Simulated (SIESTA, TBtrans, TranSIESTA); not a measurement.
# Green-function transport: K chain with one bond drawn out by 0.3 Å, first of a series

How does the conductance change along a series of junctions, the first being K chain with one bond drawn out by 0.3 Å? The current runs along the third cell vector; the first and last atoms are layers of the leads.

Program: SIESTA 5.4.2, TranSIESTA 5.4.2 and TBtrans 5.4.2. Level of theory: LDA, numerical atomic orbitals (DZP), PseudoDojo norm-conserving files converted to PSML; Green functions with half-infinite leads, in the first sound run; inputs show where later runs differ. Results are calculated unless marked as measured.

Most raw output is cut from this account.

## 1. Starting point

The cell holds 8 atoms: 8 K. Cell: a = 9.000 Å, b = 9.000 Å, c = 33.100 Å, α = 90.0°, β = 90.0°, γ = 90.0°. Regions: left electrode layer, 2 atoms (2 K); scattering region, 4 atoms (4 K); right electrode layer, 2 atoms (2 K). Vacuum lies along a and b. The structure's axis is c.

Structure file:

```
K
1.0
     9.00000    0.00000    0.00000
     0.00000    9.00000    0.00000
     0.00000    0.00000   33.10000
K
8
Cartesian
  4.5000 4.5000 2.0500
  4.5000 4.5000 6.1500
  4.5000 4.5000 10.2500
  4.5000 4.5000 14.3500
  4.5000 4.5000 18.7500
  4.5000 4.5000 22.8500
  4.5000 4.5000 26.9500
  4.5000 4.5000 31.0500
```

## 2. Bulk run of the lead

The half-infinite leads enter through self-energies, which come from the Hamiltonian of one bulk principal layer. This run also gives the lead's Fermi level, to which the junction is matched.

ELEC.fdf reads:

```
SystemLabel ELEC
NumberOfAtoms 2
NumberOfSpecies 1
%block ChemicalSpeciesLabel
  1 19 K
%endblock ChemicalSpeciesLabel
LatticeConstant 1.0 Ang
%block LatticeVectors
  9.000000 0.000000 0.000000
  0.000000 9.000000 0.000000
  0.000000 0.000000 8.200000
%endblock LatticeVectors
AtomicCoordinatesFormat Ang
%block AtomicCoordinatesAndAtomicSpecies
  4.500000 4.500000 2.050000 1
  4.500000 4.500000 6.150000 1
%endblock AtomicCoordinatesAndAtomicSpecies
XC.Functional LDA
XC.Authors PW92
PAO.BasisSize DZP
PAO.EnergyShift 0.01 Ry
PAO.SplitNorm 0.15
Mesh.Cutoff 300 Ry
ElectronicTemperature 300 K
Spin non-polarized
MaxSCFIterations 200
SCF.MustConverge true
SCF.DM.Tolerance 0.0001
SCF.H.Tolerance 0.001 eV
SCF.Mixer.Method Pulay
SCF.Mixer.Weight 0.1
SCF.Mixer.History 10
WriteMullikenPop 1
%block kgrid.MonkhorstPack
  1 0 0 0.0
  0 1 0 0.0
  0 0 38 0.0
%endblock kgrid.MonkhorstPack
Diag.ParallelOverK true
TS.HS.Save true
TS.DE.Save true
```

The run is started by

```bash
> OMP_NUM_THREADS=1 mpirun -n 4 siesta ELEC.fdf > s0.lead.out
```

Wall time 2.3 s (4 MPI ranks of Arm Neoverse V2, shared host); peak memory 0.76 GiB.

Numbers from this step:

```yaml
free_energy: -1625.6398 eV
fermi_energy: -2.377 eV
orbitals: 18
largest_coupling_past_the_next_principal_layer: 0 eV
```

SIESTA lists orbital radii in bohr. The longest on the lead's atoms, 9.87 bohr, is 5.22 Å, so two such orbitals overlap up to 10.45 Å; the nearest atoms of layers two apart are 12.30 Å apart. The projectors of the pseudopotentials let the Hamiltonian reach a little farther than the overlap.

The open system couples each principal layer to its neighbours alone. The stored Hamiltonian has no element past the next layer.

## 3. Self-consistent junction, 0 V, case stretch 0.3 Å

This step: LDA, numerical atomic orbitals (DZP), PseudoDojo norm-conserving files converted to PSML; open system by non-equilibrium Green functions (TranSIESTA 5.4.2).

The scattering region is made self-consistent with the leads attached; the density comes from a contour in the complex plane, and the charge is free to flow in or out.

DEV.fdf reads:

```
SystemLabel DEV
NumberOfAtoms 8
NumberOfSpecies 1
%block ChemicalSpeciesLabel
  1 19 K
%endblock ChemicalSpeciesLabel
LatticeConstant 1.0 Ang
%block LatticeVectors
  9.000000 0.000000 0.000000
  0.000000 9.000000 0.000000
  0.000000 0.000000 33.100000
%endblock LatticeVectors
AtomicCoordinatesFormat Ang
%block AtomicCoordinatesAndAtomicSpecies
  4.500000 4.500000 2.050000 1
  4.500000 4.500000 6.150000 1
  4.500000 4.500000 10.250000 1
  4.500000 4.500000 14.350000 1
  4.500000 4.500000 18.750000 1
  4.500000 4.500000 22.850000 1
  4.500000 4.500000 26.950000 1
  4.500000 4.500000 31.050000 1
%endblock AtomicCoordinatesAndAtomicSpecies
XC.Functional LDA
XC.Authors PW92
PAO.BasisSize DZP
PAO.EnergyShift 0.01 Ry
PAO.SplitNorm 0.15
Mesh.Cutoff 300 Ry
ElectronicTemperature 300 K
Spin non-polarized
MaxSCFIterations 200
SCF.MustConverge true
SCF.DM.Tolerance 0.002
SCF.H.Tolerance 0.03 eV
TS.SCF.DM.Tolerance 0.0001
TS.SCF.H.Tolerance 2.205e-04 Ry
SCF.Mixer.Method Pulay
SCF.Mixer.Weight 0.1
SCF.Mixer.History 10
WriteMullikenPop 1
%block kgrid.MonkhorstPack
  1 0 0 0.0
  0 1 0 0.0
  0 0 5 0.0
%endblock kgrid.MonkhorstPack
%block TS.Elecs
  Left
  Right
%endblock TS.Elecs
%block TS.Elec.Left
  HS ELEC.TSHS
  DM-init bulk
  chemical-potential Left
  semi-inf-direction -A3
  electrode-position 1
  bulk true
  Eta 0.0001 eV
  Out-of-core true
  tbt.Out-of-core false
%endblock TS.Elec.Left
%block TS.Elec.Right
  HS ELEC.TSHS
  DM-init bulk
  chemical-potential Right
  semi-inf-direction +A3
  electrode-position end -1
  bulk true
  Eta 0.0001 eV
  Out-of-core true
  tbt.Out-of-core false
%endblock TS.Elec.Right
%block TS.ChemPots
  Left
  Right
%endblock TS.ChemPots
%block TS.ChemPot.Left
  mu V/2
  contour.eq
    begin
      C-Left
      T-Left
    end
%endblock TS.ChemPot.Left
%block TS.Contour.C-Left
  part circle
  from -60.0 eV + V/2 to -10 kT + V/2
  points 40
  method g-legendre
%endblock TS.Contour.C-Left
%block TS.Contour.T-Left
  part tail
  from prev to inf
  points 10
  method g-fermi
%endblock TS.Contour.T-Left
%block TS.ChemPot.Right
  mu -V/2
  contour.eq
    begin
      C-Right
      T-Right
    end
%endblock TS.ChemPot.Right
%block TS.Contour.C-Right
  part circle
  from -60.0 eV - V/2 to -10 kT - V/2
  points 40
  method g-legendre
%endblock TS.Contour.C-Right
%block TS.Contour.T-Right
  part tail
  from prev to inf
  points 10
  method g-fermi
%endblock TS.Contour.T-Right
TS.Elecs.Neglect.Principal true
TS.Contours.Eq.Pole 2.5 eV
%block TS.Contours.nEq
  neq
%endblock TS.Contours.nEq
%block TS.Contour.nEq.neq
  part line
  from -|V|/2 - 5 kT to |V|/2 + 5 kT
  delta 0.02 eV
  method mid-rule
%endblock TS.Contour.nEq.neq
SaveElectrostaticPotential true
DM.UseSaveDM true
SolutionMethod transiesta
TS.Voltage 0 eV
TS.SCF.dQ.Converge false
TS.Contours.nEq.Eta 0.005 eV
```

The run is started by

```bash
> OMP_NUM_THREADS=1 mpirun -n 4 siesta DEV.fdf > s0.scf0.out
```

Run time: 8.3 s. Hardware: 4 MPI ranks; peak memory 1.1 GiB.

This step gave:

| Item | Value |
| --- | --- |
| orbitals | 72 |
| excess charge of the open region | 5.46e-4 e |

The open region is not held to a fixed charge; it ends 5.5e-4 electron over neutrality, which is small.

## 4. Transmission at zero bias, case stretch 0.3 Å

This step: LDA, numerical atomic orbitals (DZP), PseudoDojo norm-conserving files converted to PSML; open system by non-equilibrium Green functions (TBtrans 5.4.2).

With the Hamiltonian fixed, the transmission follows on an energy grid along the real axis; no further self-consistency is needed.

TBT.fdf reads:

```
TS.Voltage 0 eV
%block TBT.k
  1 0 0 0.0
  0 1 0 0.0
  0 0 1 0.0
%endblock TBT.k
%block TBT.Contour.line
  from -2.0125 eV to 2.0125 eV
  delta 0.025 eV
  method mid-rule
%endblock TBT.Contour.line
TBT.T.Bulk true
TBT.DOS.Gf true
TBT.T.Eig 3
TBT.Elecs.Eta 0.0001 eV
TBT.DOS.A true
TBT.Current.Orb true
%include DEV.fdf
```

The run is started by

```bash
> OMP_NUM_THREADS=1 mpirun -n 4 tbtrans TBT.fdf > s0.tbt0.out
```

Elapsed: 0.66 s, on 4 MPI ranks; peak memory 0.18 GiB.

This step gave:

- transmission at the Fermi level: 0.9931
- open channels of the lead: 0.9996
- conductance: 0.9931 G₀
- thermopower: -0.07709 μV/K

One spin; set to 0 where a lead has no channel. Transmission against energy, zero at the Fermi level:

```csv
energy (eV),transmission
-2.000,0
-1.800,0
-1.600,0
-1.400,0
-1.200,0
-1.000,0
-0.800,0
-0.600,0.854
-0.400,0.976
-0.200,0.990
0.000,0.993
0.200,0.994
0.400,0.995
0.600,0.996
0.800,0.998
1.000,0.999
1.200,1.000
1.400,0.999
1.600,0.981
1.650,2.42
1.800,1.93
2.000,1.97
```

Mulliken DOS an atom, one spin over height of the atomic layer and energy from the Fermi level.

log10 of the mean of each cell in states/eV; the least values stand at a floor. Values, 12 rows by 4 columns:
```
 0.1  0.2  0.2  0.1
 0.0  0.0  0.0  0.0
-0.6 -0.6 -0.6 -0.6
-0.6 -0.5 -0.5 -0.6
-0.6 -0.5 -0.5 -0.6
-0.5 -0.4 -0.4 -0.5
-0.4 -0.3 -0.3 -0.4
-0.1  0.0  0.0 -0.1
-3.9 -4.1 -4.1 -3.9
-4.6 -5.3 -5.3 -4.6
-4.6 -5.3 -5.3 -4.6
-4.7 -5.3 -5.3 -4.7
```
Columns: height of the atomic layer (Å) from 10.2 to 22.9; rows upwards: energy from the Fermi level (eV) from -2 to 2.

One spin. Table of open channels of the lead by energy, zero at the Fermi level:

```
energy (eV)  open channels of the lead
     -0.700                     3.0e-7
     -0.600                      0.999
     -0.500                      0.999
     -0.400                      0.999
     -0.300                      0.999
     -0.200                      0.999
     -0.100                      1.000
      0.000                      1.000
      0.100                      1.000
      0.200                      1.000
      0.300                      1.000
      0.400                      1.000
      0.500                      1.000
      0.600                      1.000
      0.700                      1.000
      0.800                      1.000
      0.900                      1.000
      1.000                      1.000
      1.100                      1.000
      1.200                      1.000
      1.300                      1.000
      1.400                      1.000
      1.500                      1.000
      1.600                      1.000
      1.700                       2.00
      1.800                       2.00
      1.900                       2.00
      2.000                       2.00
```

The density of states, device has structure finer than the step of the table below, so its rows give means over 0.1 eV, whole bins alone (the curve runs from -2 to 2 eV). Peaks (eV: height): -0.65: 7.29, 1.62: 20.2.

One spin; device region. Table of density of states, device by energy, zero at the Fermi level; means over each step:

| energy (eV) | density of states, device (states/eV) |
| --- | --- |
| -0.8 | 2.1e-4 |
| -0.7 | 0.913 |
| -0.6 | 5.77 |
| -0.5 | 3.44 |
| -0.4 | 2.56 |
| -0.3 | 2.10 |
| -0.2 | 1.83 |
| -0.1 | 1.65 |
| 0.0 | 1.52 |
| 0.1 | 1.42 |
| 0.2 | 1.35 |
| 0.3 | 1.29 |
| 0.4 | 1.25 |
| 0.5 | 1.21 |
| 0.6 | 1.17 |
| 0.7 | 1.15 |
| 0.8 | 1.12 |
| 0.9 | 1.09 |
| 1.0 | 1.07 |
| 1.1 | 1.06 |
| 1.2 | 1.04 |
| 1.3 | 1.04 |
| 1.4 | 1.04 |
| 1.5 | 1.09 |
| 1.6 | 8.02 |
| 1.7 | 10.8 |
| 1.8 | 6.39 |
| 1.9 | 4.76 |

Table of eigenchannel transmission by energy, zero at the Fermi level:

```csv
energy (eV),channel 1,channel 2,channel 3
-0.700,1.5e-8,6.4e-11,0
-0.600,0.854,1.0e-10,0
-0.500,0.953,9.9e-11,0
-0.400,0.976,9.7e-11,0
-0.300,0.985,9.6e-11,0
-0.200,0.990,9.5e-11,0
-0.100,0.992,9.3e-11,0
0.000,0.993,9.2e-11,0
0.100,0.994,9.1e-11,0
0.200,0.994,8.9e-11,0
0.300,0.995,8.8e-11,0
0.400,0.995,8.6e-11,0
0.500,0.996,8.5e-11,0
0.600,0.996,8.3e-11,0
0.700,0.997,8.1e-11,0
0.800,0.998,7.9e-11,0
0.900,0.998,7.7e-11,0
1.000,0.999,7.5e-11,0
1.100,0.999,7.3e-11,0
1.200,1.000,7.0e-11,2.4e-14
1.300,1.000,6.8e-11,2.8e-13
1.400,0.999,6.5e-11,4.7e-12
1.500,0.997,1.8e-10,1.8e-10
1.600,0.981,2.6e-7,2.6e-7
1.700,0.915,0.915,7.8e-7
1.800,0.965,0.965,1.7e-7
1.900,0.978,0.978,2.9e-7
2.000,0.983,0.983,6.0e-5
```

The conductance is 0.993 G0. At the Fermi level one eigenchannel carries it, with T = 0.99. By hand: With G0 = 2e²/h = 77.48 µS, G = 0.993 × 77.48 µS = 76.9 µS, a resistance of 13.0 kΩ.

## 5. Self-consistent junction under bias, case stretch 0.3 Å

This step: LDA, numerical atomic orbitals (DZP), PseudoDojo norm-conserving files converted to PSML; open system by non-equilibrium Green functions (TranSIESTA 5.4.2).

The lower lead's level is set to +0.25 eV and the upper one's to -0.25 eV. The run starts from the density of the voltage before, since a large jump in bias often fails to converge.

Changes to DEV.fdf since step 3:

```diff
@@ -31,3 +31,3 @@
 Spin non-polarized
-MaxSCFIterations 200
+MaxSCFIterations 120
 SCF.MustConverge true
@@ -36,6 +36,6 @@
 TS.SCF.DM.Tolerance 0.0001
-TS.SCF.H.Tolerance 2.205e-04 Ry
+TS.SCF.H.Tolerance 3.675e-04 Ry
 SCF.Mixer.Method Pulay
 SCF.Mixer.Weight 0.1
-SCF.Mixer.History 10
+SCF.Mixer.History 4
 WriteMullikenPop 1
@@ -130,3 +130,3 @@
 SolutionMethod transiesta
-TS.Voltage 0 eV
+TS.Voltage 0.5 eV
 TS.SCF.dQ.Converge false
```

The run is started by

```bash
> OMP_NUM_THREADS=1 mpirun -n 4 siesta DEV.fdf > s0.scf0.5.out
```

Run time: 7.5 s. Hardware: 4 MPI ranks; peak memory 1.1 GiB.

Numbers from this step:

```yaml
excess_charge_of_the_open_region: -0.0197 e
```

Electrostatic, mean over the points within 1.5 Å of the atoms' projections. Table of potential energy less that at 0 V, bias 0.5 V by z:

```
z (Å)  potential energy less that at 0 V, bias 0.5 V (eV)
    0                                               0.250
    1                                               0.236
    2                                               0.221
    3                                               0.205
    4                                               0.188
    5                                               0.172
    6                                               0.164
    7                                               0.149
    8                                              0.0706
    9                                              0.0283
   10                                              0.0129
   11                                             0.00422
   12                                             0.00191
   13                                             0.00490
   14                                            -0.00512
   15                                             -0.0278
   16                                             -0.0529
   17                                             -0.0671
   18                                             -0.0620
   19                                             -0.0477
   20                                             -0.0317
   21                                             -0.0126
   22                                             -0.0210
   23                                             -0.0587
   24                                              -0.121
   25                                              -0.194
   26                                              -0.248
   27                                              -0.232
   28                                              -0.218
   29                                              -0.216
   30                                              -0.220
   31                                              -0.228
   32                                              -0.238
   33                                              -0.250
```

The open region is not held to a fixed charge; it ends 0.020 electron under neutrality, which is small. Over a third of the bias falls in the electrode layers or within 2 Å of them; a longer scattering region was not tried.

## 6. Transmission and current under bias, case stretch 0.3 Å

This step: LDA, numerical atomic orbitals (DZP), PseudoDojo norm-conserving files converted to PSML; open system by non-equilibrium Green functions (TBtrans 5.4.2).

The transmission is formed anew from the Hamiltonian under bias, and the current is its integral weighted by the difference of the leads' Fermi functions.

Changes to TBT.fdf since step 4:

```diff
@@ -1,2 +1,2 @@
-TS.Voltage 0 eV
+TS.Voltage 0.5 eV
 %block TBT.k
```

The run is started by

```bash
> OMP_NUM_THREADS=1 mpirun -n 4 tbtrans TBT.fdf > s0.tbt0.5.out
```

Elapsed: 0.63 s, on 4 MPI ranks; peak memory 0.19 GiB.

Numbers from this step:

```
transmission at the Fermi level : 0.9781
current                         : 3.79e-5 A, both spins
```

One spin; bias 0.5 V; set to 0 where a lead has no channel. Transmission against energy, zero at the mean Fermi level:

energy (eV), transmission and a bar:
```
   -2.000       0.00 
   -1.900       0.00 
   -1.800       0.00 
   -1.700       0.00 
   -1.600       0.00 
   -1.500       0.00 
   -1.400       0.00 
   -1.300       0.00 
   -1.200       0.00 
   -1.100       0.00 
   -1.000       0.00 
   -0.900       0.00 
   -0.800       0.00 
   -0.700       0.00 
   -0.600       0.00 
   -0.500       0.00 
   -0.400       0.39 ######
   -0.300       0.93 ###############
   -0.200       0.96 ################
   -0.100       0.97 ################
    0.000       0.98 ################
    0.100       0.99 ################
    0.200       1.00 ################
    0.275       1.00 ################
    0.300       1.00 ################
    0.400       1.00 ################
    0.500       0.99 ################
    0.600       0.99 ################
    0.700       0.99 ################
    0.800       1.00 ################
    0.900       1.00 ################
    1.000       1.00 ################
    1.100       1.00 ################
    1.200       1.00 ################
    1.300       0.99 ################
    1.400       0.67 ###########
    1.500       0.00 
    1.600       0.00 
    1.700       0.00 
    1.800       0.38 ######
    1.900       1.74 ############################
    2.000       1.83 ##############################
```

The current is 37.9 μA for both spins, so I/V is 0.977 G0. TBtrans prints one spin, half of that. By hand: Landauer's sum over the window from -0.25 to 0.25 eV: T at five even points is 0.952, 0.964, 0.978, 0.993, 0.999, Simpson's rule gives a mean of 0.978, and I ≈ 77.48 µS × 0.978 × 0.5 V = 37.9 μA, with sharp Fermi edges.

## 7. Self-consistent junction, 0 V, case stretch 0.7 Å

This step: LDA, numerical atomic orbitals (DZP), PseudoDojo norm-conserving files converted to PSML; open system by non-equilibrium Green functions (TranSIESTA 5.4.2).

Changed here: stretch 0.7 Å.

Changes to DEV.fdf since step 5:

```diff
@@ -10,3 +10,3 @@
   0.000000 9.000000 0.000000
-  0.000000 0.000000 33.100000
+  0.000000 0.000000 33.500000
 %endblock LatticeVectors
@@ -18,6 +18,6 @@
   4.500000 4.500000 14.350000 1
-  4.500000 4.500000 18.750000 1
-  4.500000 4.500000 22.850000 1
-  4.500000 4.500000 26.950000 1
-  4.500000 4.500000 31.050000 1
+  4.500000 4.500000 19.150000 1
+  4.500000 4.500000 23.250000 1
+  4.500000 4.500000 27.350000 1
+  4.500000 4.500000 31.450000 1
 %endblock AtomicCoordinatesAndAtomicSpecies
@@ -31,3 +31,3 @@
 Spin non-polarized
-MaxSCFIterations 120
+MaxSCFIterations 200
 SCF.MustConverge true
@@ -36,6 +36,6 @@
 TS.SCF.DM.Tolerance 0.0001
-TS.SCF.H.Tolerance 3.675e-04 Ry
+TS.SCF.H.Tolerance 2.205e-04 Ry
 SCF.Mixer.Method Pulay
 SCF.Mixer.Weight 0.1
-SCF.Mixer.History 4
+SCF.Mixer.History 10
 WriteMullikenPop 1
@@ -130,3 +130,3 @@
 SolutionMethod transiesta
-TS.Voltage 0.5 eV
+TS.Voltage 0 eV
 TS.SCF.dQ.Converge false
```

The run is started by

```bash
> OMP_NUM_THREADS=1 mpirun -n 4 siesta DEV.fdf > s1.scf0.out
```

The job ended after 9 s (4 MPI ranks; peak memory 1.1 GiB).

Numbers from this step:

```yaml
excess_charge_of_the_open_region: 3.17e-5 e
```

The open region is not held to a fixed charge; it ends 3.2e-5 electron over neutrality, which is small.

## 8. Transmission at zero bias, case stretch 0.7 Å

This step: LDA, numerical atomic orbitals (DZP), PseudoDojo norm-conserving files converted to PSML; open system by non-equilibrium Green functions (TBtrans 5.4.2).

Changes to TBT.fdf since step 6:

```diff
@@ -1,2 +1,2 @@
-TS.Voltage 0.5 eV
+TS.Voltage 0 eV
 %block TBT.k
```

The run is started by

```bash
> OMP_NUM_THREADS=1 mpirun -n 4 tbtrans TBT.fdf > s1.tbt0.out
```

Wall time 0.63 s (4 MPI ranks); peak memory 0.19 GiB.

The conductance is 0.958 G0, 3.5 % under that of the case stretch 0.3 Å. At the Fermi level one eigenchannel carries it, with T = 0.96. By hand: Mott's formula S = −(π²k²T/3e) d ln T/dE has the factor 7.33 µV/K × eV at 300 K; T(−0.05 eV) = 0.9557 and T(+0.05 eV) = 0.9608 give a slope of 0.0538 per eV and S ≈ -0.394 µV/K, against -0.413 from the full integral.

## 9. The open system under bias, case stretch 0.7 Å, bias 0.5 V

This step: LDA, numerical atomic orbitals (DZP), PseudoDojo norm-conserving files converted to PSML; open system by non-equilibrium Green functions (TranSIESTA 5.4.2).

At this level the bias starts from its own zero-bias density: 0.5 V.

Changes to DEV.fdf since step 7:

```diff
@@ -31,3 +31,3 @@
 Spin non-polarized
-MaxSCFIterations 200
+MaxSCFIterations 120
 SCF.MustConverge true
@@ -36,6 +36,6 @@
 TS.SCF.DM.Tolerance 0.0001
-TS.SCF.H.Tolerance 2.205e-04 Ry
+TS.SCF.H.Tolerance 3.675e-04 Ry
 SCF.Mixer.Method Pulay
 SCF.Mixer.Weight 0.1
-SCF.Mixer.History 10
+SCF.Mixer.History 4
 WriteMullikenPop 1
@@ -130,3 +130,3 @@
 SolutionMethod transiesta
-TS.Voltage 0 eV
+TS.Voltage 0.5 eV
 TS.SCF.dQ.Converge false
```

The run is started by

```bash
> OMP_NUM_THREADS=1 mpirun -n 4 siesta DEV.fdf > s1.scf0.5.out
```

Run time: 7.1 s. Hardware: 4 MPI ranks; peak memory 1.1 GiB.

The open region is not held to a fixed charge; it ends 0.018 electron under neutrality, which is small. Over a third of the bias falls in the electrode layers or within 2 Å of them; a longer scattering region was not tried.

[end of part 1 of 2]

[Logs are printed without paths, hosts, clocks, repeated set-up lines and the standing remarks that a program may print on its own settings, such as how far it seeks lower states.]

[Hosts, paths, dates, database ids (printed as entryN), source tags and the programs' standing remarks are cut or masked in the printed files.]
